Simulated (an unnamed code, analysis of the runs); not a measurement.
# Scatterers in a linear Cu chain, part 3 of 3

Wanted: T(E), conductance and thermopower of the chain with each of a few defects.

unnamed code; DFT LDA, plane waves, PAW; relaxation of a chain's period (the session's first sound run).

So far, conductance of the junction (G₀): step 5 (the open system, 14 atoms, spin none, defect Li placed at …) 0.991.

## (8) Transmission between the leads, 13 atoms, spin collinear, defect one Cu replaced by Pt

This step: DFT LDA, plane waves, PAW; transmission of a junction in a chain (unnamed code).

The transmission is computed for this geometry, now with spin, unlike the transmission run before, since moments are present or seeded here.

Input file input.yaml:

```yaml
crystal:
  lattice:
    - [7.5, 0.0, 0.0]
    - [0.0, 7.5, 0.0]
    - [0.0, 0.0, 28.8645090844]
  atoms:
    - { symbol: Cu, position: [0.5, 0.5, 0.0] }
    - { symbol: Cu, position: [0.5, 0.5, 0.076731199] }
    - { symbol: Cu, position: [0.5, 0.5, 0.153462398] }
    - { symbol: Cu, position: [0.5, 0.5, 0.230193597] }
    - { symbol: Cu, position: [0.5, 0.5, 0.3068187755], spin: 0.11 }
    - { symbol: Cu, position: [0.5, 0.5, 0.3829998377], spin: 0.25 }
    - { symbol: Pt, position: [0.5, 0.5, 0.4617442643], spin: 0.56 }
    - { symbol: Cu, position: [0.5, 0.5, 0.5404898701], spin: 0.25 }
    - { symbol: Cu, position: [0.5, 0.5, 0.6166700131], spin: 0.11 }
    - { symbol: Cu, position: [0.5, 0.5, 0.6933010115], spin: 0.06 }
    - { symbol: Cu, position: [0.5, 0.5, 0.769806403] }
    - { symbol: Cu, position: [0.5, 0.5, 0.846537602] }
    - { symbol: Cu, position: [0.5, 0.5, 0.923268801] }
magnetization:
  spin_polarized: true
kpoints:
  mp_grid: { grid: [1, 1, 5] }
scf:
  occupations: { method: fermi_dirac, width: 0.05 }
hamiltonian:
  xc: lda
output:
  transmission:
    e_range: [-2, 2]
    de: 0.035
    kmesh: [1, 1]
    reduced_basis: true
    leads: [[12, 0]]
  dos: { projected: true, e_range: [-4, 3] }
  write_potential: true
  write_density: true
  volumetric_format: npy
```

The run is started by

```sh
$ dft run input.yaml --threads 4 --pin off --max-ram 8192MiB --backend cpu --events-out ev --progress --plain --runs-dir out
```

The job ended after 3.8 min (4 threads of Arm Neoverse V1, shared host; peak memory 4.8 GiB; 13 min of CPU time).

This step gave:

```
energy at zero smearing                                       : -90878.3969 eV
total moment                                                  : 1.924 μB
absolute moment                                               : 1.999 μB
transmission at the energy nearest the Fermi level, spin up   : 0.9838
transmission at the energy nearest the Fermi level, spin down : 0.1688
channels at the energy nearest the Fermi level, spin up       : 1
channels at the energy nearest the Fermi level, spin down     : 1
step of the lead's Hamiltonian                                : 1.9 meV
conductance of the junction                                   : 0.7611 G₀
```

The transmission by energy, zero at the Fermi level:

```
energy (eV)  spin up  spin down
     -2.000     2.72      0.990
     -1.825     2.15       2.58
     -1.790     2.08       2.54
     -1.615     2.04       2.27
     -1.440     1.75       2.21
     -1.405     1.74       1.75
     -1.195     2.47       2.53
     -1.160     2.44       2.53
     -0.985     2.39       2.45
     -0.810     2.42       2.37
     -0.600     2.49       2.14
     -0.390     3.26       1.86
     -0.355     3.44       1.81
     -0.215     1.55       1.67
     -0.005    0.984      0.169
      0.205    0.973      1.000
      0.415    0.964      0.986
      0.590    0.959      0.976
      0.800    0.955      0.969
      1.010    0.954      0.965
      1.185    0.953      0.963
      1.395    0.953      0.963
      1.605    0.954      0.962
      1.815    0.954      0.962
```

Open channels of the lead against energy, zero at the Fermi level:

```
energy (eV)  spin up  spin down
      -2.00        3          1
      -1.90        3          3
      -1.79        3          3
      -1.69        3          3
      -1.58        3          3
      -1.48        3          3
      -1.37        3          3
      -1.23        4          4
      -1.12        4          4
      -1.02        4          4
      -0.92        6          6
      -0.81        6          6
      -0.70        6          6
      -0.60        6          6
      -0.49        4          4
      -0.39        4          4
      -0.28        4          4
      -0.18        4          4
      -0.07        1          3
      -0.01        1          1
       0.07        1          1
       0.17        1          1
       0.28        1          1
       0.38        1          1
       0.48        1          1
       0.59        1          1
       0.69        1          1
       0.80        1          1
       0.91        1          1
       1.01        1          1
       1.11        1          1
       1.22        1          1
       1.36        1          1
       1.47        1          1
       1.57        1          1
       1.68        1          1
       1.78        1          1
       1.89        1          1
       1.99        1          1
```

Projected DOS an atom over height of the atomic layer and energy from the Fermi level. Layers: Cu Cu Cu Cu Cu Cu Pt Cu Cu Cu Cu Cu Cu (hydrogen named only where alone); broadened by a Gaussian of 0.15 eV, since few k-points sample the long cell.

Values in states/eV, 22 rows by 13 columns, each cell a mean:
```
 0.1  0.2  0.2  0.1  0.1  0.2  0.1  0.2  0.1  0.1  0.2  0.2  0.1
 0.2  0.1  0.2  0.2  0.1  0.2  0.2  0.2  0.1  0.2  0.2  0.1  0.2
 0.3  0.2  0.3  0.2  0.2  0.2  0.2  0.2  0.2  0.2  0.3  0.2  0.3
 0.2  0.2  0.3  0.2  0.2  0.2  0.2  0.2  0.2  0.2  0.3  0.2  0.2
 0.3  0.3  0.2  0.3  0.3  0.3  0.8  0.3  0.3  0.3  0.2  0.3  0.3
 1.1  1.1  0.9  0.8  0.7  1.2  3.9  1.2  0.7  0.8  0.9  1.1  1.1
 3.3  3.5  3.1  2.3  1.6  1.8  8.4  1.8  1.6  2.3  3.0  3.5  3.3
 4.8  5.1  5.5  4.4  2.8  1.9  8.6  1.9  2.8  4.4  5.5  5.1  4.8
 8.5  8.0  8.4  8.1  6.3  1.6  5.9  1.6  6.3  8.0  8.4  8.0  8.5
 8.5  8.9  8.1  9.1 10.5  2.0  2.0  2.0 10.5  9.1  8.1  8.9  8.5
 5.3  5.1  5.4  6.0  7.4  5.3  1.5  5.3  7.4  6.0  5.5  5.1  5.3
 2.6  2.4  2.9  2.4  3.9 10.1  2.1 10.0  3.9  2.4  2.9  2.5  2.6
 2.3  2.5  2.1  2.6  2.4  5.4  1.6  5.4  2.4  2.5  2.0  2.5  2.3
 3.1  2.9  3.0  3.2  2.1  2.1  0.7  2.1  2.0  3.2  3.0  2.8  3.0
 1.7  1.7  1.7  1.9  2.0  2.6  0.4  2.6  2.0  2.0  1.8  1.7  1.7
 0.4  0.5  0.4  0.7  1.2  2.8  1.1  2.8  1.2  0.7  0.5  0.5  0.4
 0.3  0.4  0.3  0.3  0.7  2.4  2.1  2.4  0.7  0.3  0.3  0.4  0.3
 0.4  0.4  0.4  0.3  0.6  1.9  1.8  1.9  0.6  0.3  0.4  0.4  0.4
 0.5  0.4  0.4  0.5  0.5  0.6  0.5  0.6  0.5  0.5  0.4  0.4  0.5
 0.6  0.6  0.6  0.7  0.6  0.3  0.1  0.3  0.6  0.7  0.6  0.6  0.6
 0.8  0.8  0.8  0.8  0.6  0.3  0.1  0.3  0.6  0.8  0.9  0.8  0.8
 0.3  0.3  0.3  0.3  0.2  0.1  0.0  0.1  0.2  0.3  0.3  0.4  0.3
```
Columns: height of the atomic layer (Å) from 0 to 26.6; rows upwards: energy from the Fermi level (eV) from -3.98 to 1.47.

Site moment by atom:

```
atom  site moment (μB)
 Cu1             0.032
 Cu2             0.033
 Cu3             0.047
 Cu4             0.068
 Cu5             0.114
 Cu6             0.251
 Pt7             0.564
 Cu8             0.251
 Cu9             0.114
Cu10             0.068
Cu11             0.047
Cu12             0.033
Cu13             0.032
```

The conductance is 0.761 G₀, with 1 spin-up and 1 spin-down channels open in the lead; the transmission at the nearest energy alone would give 0.576 G₀, so T(E) varies within the thermal window. The lead's Hamiltonian steps by 1.9 meV, which the program lets pass, though it counts in the error estimate. The largest term of the program's error estimate is 12 %.

## (9) Landauer integrals, 13 atoms

This step: Landauer integrals over the computed T(E), interpolated linearly between its energies (analysis of the runs above).

Numbers from this step:

| Quantity | Value |
| --- | --- |
| conductance at 300 K, interpolated from T(E) | 0.7682 G₀ |
| thermopower at 300 K | 9.950 μV/K |
| Lorenz number over L0 | 1.292 |
| spin polarisation of the transmission | 65.85 % |

T(E) held rigid; rough near sharp steps of T(E). Conductance at 300 K against shift of the leads' level:

```
shift of the leads' level (eV)  conductance at 300 K (G₀)
                          -1.6                       2.11
                          -1.4                       1.81
                          -1.2                       2.29
                          -1.0                       2.42
                          -0.8                       2.39
                          -0.6                       2.33
                          -0.4                       2.51
                          -0.2                       1.59
                           0.0                      0.768
                           0.2                      0.984
                           0.4                      0.976
                           0.6                      0.967
                           0.8                      0.962
                           1.0                      0.959
                           1.2                      0.958
                           1.4                      0.958
                           1.6                      0.958
```

T(E) held rigid; rough near sharp steps of T(E). Table of thermopower at 300 K by shift of the leads' level:

```
shift of the leads' level (eV)  thermopower at 300 K (μV/K)
                         -1.65                         3.12
                         -1.55                         6.47
                         -1.45                         5.26
                         -1.40                         6.08
                         -1.30                        -6.77
                         -1.20                        -15.3
                         -1.10                       0.0145
                         -1.05                        0.677
                         -0.95                        0.314
                         -0.85                        0.688
                         -0.75                         1.17
                         -0.65                        0.834
                         -0.60                       0.0786
                         -0.50                        -2.95
                         -0.40                        -2.27
                         -0.30                         19.0
                         -0.20                         25.2
                         -0.15                         22.4
                         -0.05                         33.2
                          0.05                        -16.3
                          0.15                        -3.66
                          0.20                       -0.730
                          0.30                        0.357
                          0.40                        0.390
                          0.50                        0.333
                          0.60                        0.267
                          0.65                        0.235
                          0.75                        0.177
                          0.85                        0.126
                          0.95                       0.0848
                          1.05                       0.0527
                          1.10                       0.0399
                          1.20                       0.0202
                          1.30                      0.00752
                          1.40                       4.3e-4
                          1.45                     -0.00140
                          1.55                     -0.00244
                          1.65                      -9.3e-4
```

The two levels move by half the bias each and T(E) is held rigid. The current from the zero-bias T(E) by bias:

```
bias (V)  current from the zero-bias T(E) (μA)
   0.000                                     0
   0.100                                  6.26
   0.200                                  13.8
   0.300                                  22.4
   0.400                                  31.9
   0.500                                  42.5
   0.600                                  54.5
   0.700                                  67.6
   0.800                                  81.2
   0.900                                  94.5
   1.000                                   108
   1.100                                   120
   1.200                                   133
   1.300                                   146
   1.400                                   159
   1.500                                   172
   1.600                                   185
   1.700                                   198
   1.800                                   211
   1.900                                   224
   2.000                                   237
```

The thermopower is 9.95 μV/K. The Lorenz ratio is 1.29, where the Wiedemann-Franz law gives 1. Moving the level by up to 0.1 eV either way gives -16 to 33 μV/K.

## (10) A repeat with changed settings

This step: DFT LDA, plane waves, PAW; transmission of a junction in a chain; changed: scf.occupations.method = "cold", scf.occupations.width = 0.05 (unnamed code).

System of this step: linear Cu chain, Li placed at the side, top site. The cell holds 14 atoms: 13 Cu and 1 Li. Its edges and angles: a = 7.500 Å, b = 7.500 Å, c = 28.793 Å, α = 90.0°, β = 90.0°, γ = 90.0°. Regions: held atoms, 7 atoms (7 Cu); free atoms, 7 atoms (6 Cu and 1 Li). Vacuum lies along a. The structure's axis is c.

The atoms of the transmission run (Li placed at the side, top site) are kept and the input is varied, to see whether the result depends on it. The ELF is not written this time.

input.yaml, the sections that differ from step 8:

```yaml
crystal:
  lattice:
    - [7.5, 0.0, 0.0]
    - [0.0, 7.5, 0.0]
    - [0.0, 0.0, 28.7925090844]
  atoms:
    - { symbol: Cu, position: [0.5, 0.5, 1.0e-10] }
    - { symbol: Cu, position: [0.5, 0.5, 0.0769230771] }
    - { symbol: Cu, position: [0.5, 0.5, 0.1538461541] }
    - { symbol: Cu, position: [0.5, 0.5, 0.2307692311] }
    - { symbol: Cu, position: [0.5, 0.4405316395, 0.3096330544] }
    - { symbol: Cu, position: [0.5, 0.4928179724, 0.3890380741] }
    - { symbol: Cu, position: [0.5, 0.4213576495, 0.4668586581] }
    - { symbol: Cu, position: [0.5, 0.5321598174, 0.5409776233] }
    - { symbol: Cu, position: [0.5, 0.4809589687, 0.6200829003] }
    - { symbol: Cu, position: [0.5, 0.595616175, 0.6935197777] }
    - { symbol: Cu, position: [0.5, 0.5, 0.7692307691] }
    - { symbol: Cu, position: [0.5, 0.5, 0.8461538461] }
    - { symbol: Cu, position: [0.5, 0.5, 0.9230769231] }
    - { symbol: Li, position: [0.5, 0.7242625895, 0.4577517838] }
scf:
  occupations: { method: cold, width: 0.05 }
# kpoints, hamiltonian, output: as in step 8
# magnetization: removed
```

Elapsed: 1.9 min, on 4 threads; peak memory 3.1 GiB; 6.8 min of CPU time.

This step gave:

* energy at zero smearing: -85393.7234 eV
* transmission at the energy nearest the Fermi level, one spin: 0.9985
* channels at the energy nearest the Fermi level, one spin: 4
* step of the lead's Hamiltonian: 32.9 meV
* conductance of the junction: 0.9973 G₀

Transmission, one spin against energy, zero at the Fermi level:

energy (eV), transmission, one spin and a bar:
```
   -2.000       0.05 
   -1.790       0.61 #########
   -1.615       0.86 #############
   -1.405       0.98 ###############
   -1.265       1.70 ##########################
   -1.195       0.71 ##########
   -1.125       1.95 ##############################
   -0.985       1.43 ######################
   -0.845       1.89 #############################
   -0.810       1.71 ##########################
   -0.740       1.92 ##############################
   -0.635       1.39 #####################
   -0.600       1.38 #####################
   -0.390       1.03 ###############
   -0.215       1.00 ###############
   -0.005       1.00 ###############
    0.205       0.99 ###############
    0.415       0.99 ###############
    0.590       0.99 ###############
    0.800       1.00 ###############
    1.010       0.99 ###############
    1.185       0.97 ###############
    1.395       0.94 ##############
    1.605       0.89 #############
    1.815       0.76 ###########
```

Open channels of the lead, one spin against energy, zero at the Fermi level:

```
energy (eV)  open channels of the lead, one spin
      -2.00                                    1
      -1.90                                    2
      -1.79                                    3
      -1.69                                    3
      -1.58                                    3
      -1.48                                    3
      -1.37                                    3
      -1.23                                    3
      -1.12                                    4
      -1.02                                    4
      -0.92                                    4
      -0.81                                    6
      -0.70                                    6
      -0.60                                    6
      -0.49                                    6
      -0.39                                    4
      -0.28                                    4
      -0.18                                    4
      -0.07                                    4
      -0.01                                    4
       0.07                                    2
       0.17                                    1
       0.28                                    1
       0.38                                    1
       0.48                                    1
       0.59                                    1
       0.69                                    1
       0.80                                    1
       0.91                                    1
       1.01                                    1
       1.11                                    1
       1.22                                    1
       1.36                                    1
       1.47                                    1
       1.57                                    1
       1.68                                    1
       1.78                                    1
       1.89                                    1
       1.99                                    1
```

It took 1.9 min against 1.9 min for the run it varies, and the conductance is 0.997 G₀ against 0.991 G₀.

Side by side:

```
                                                    quantity  this run  the run it varies  difference
transmission at the energy nearest the Fermi level, one spin   0.99850            0.99111     0.00739
    channels at the energy nearest the Fermi level, one spin         4                  1           3
                            conductance of the junction (G₀)   0.99729            0.99148     0.00581
```

The two runs differ clearly in the channels at the energy nearest the Fermi level, one spin: 4 against 1.

## (11) What came out

| Item | Value |
| --- | --- |
| conductance of the perfect wire | 1.13 G₀ |
| conductance, Li placed at the side, top site | 0.991 G₀ |
| thermopower, Li placed at the side, top site | 0.369 μV/K |
| conductance, one Cu replaced by Pt | 0.761 G₀ |
| thermopower, one Cu replaced by Pt | 9.95 μV/K |
| spin polarisation of T at the Fermi level, one Cu replaced by Pt | 65.8 % |

**Reading.** The lowest conductance comes with one Cu replaced by Pt (0.761 G₀) and the highest with Li placed at the side, top site (0.991 G₀). With Li placed at the side, top site, 81 % of the conductance of that run's own lead (1.22 G₀) is left. With one Cu replaced by Pt, 63 % of the conductance of that run's own lead (1.21 G₀) is left. Transport is coherent and elastic here: the atoms are frozen, so scattering by vibrations plays no part. With Li placed at the side, top site several atoms of the wire itself moved far in the relaxation, so the changed stretch between the held leads may scatter as well as the defect. Adsorbates are named by the site where they were placed; the distances after each relaxation show where they ended. The free region is short: held atoms still bear up to 0.6 eV/Å after a relaxation, and in that cell it isn't centred on the defect. Spin-orbit coupling is left out, which matters for the bands of heavy atoms. No search over magnetic orders was made; another may lie lower. In 1 run the program finds the step of the lead's Hamiltonian too large, so longer leads may change the transmission. One term of the program's error estimate for a conductance, of a junction or of the perfect wire, reaches 37 % in this session. The adsorbed Li moved by 0.8 Å in the relaxation, so the site named is where it was put. The program marked the mesh across the current as unconverged (a run): one point across may be too few, as where atoms come near their images or a face has no vacuum. Conductances of a perfect chain off the multiples of half a G0 come from band edges within the thermal window; the square box also splits pairs of bands that an isolated chain keeps degenerate, which moves such edges. The lead's cell of one atom keeps the chain straight and evenly spaced; a zigzag or dimerised form may lie lower.

[Logs are printed without paths, hosts, clocks, repeated set-up lines and the standing remarks that a program may print on its own settings, such as how far it seeks lower states.]

[Hosts, paths, dates, database ids (printed as entryN), source tags and the programs' standing remarks are cut or masked in the printed files.]
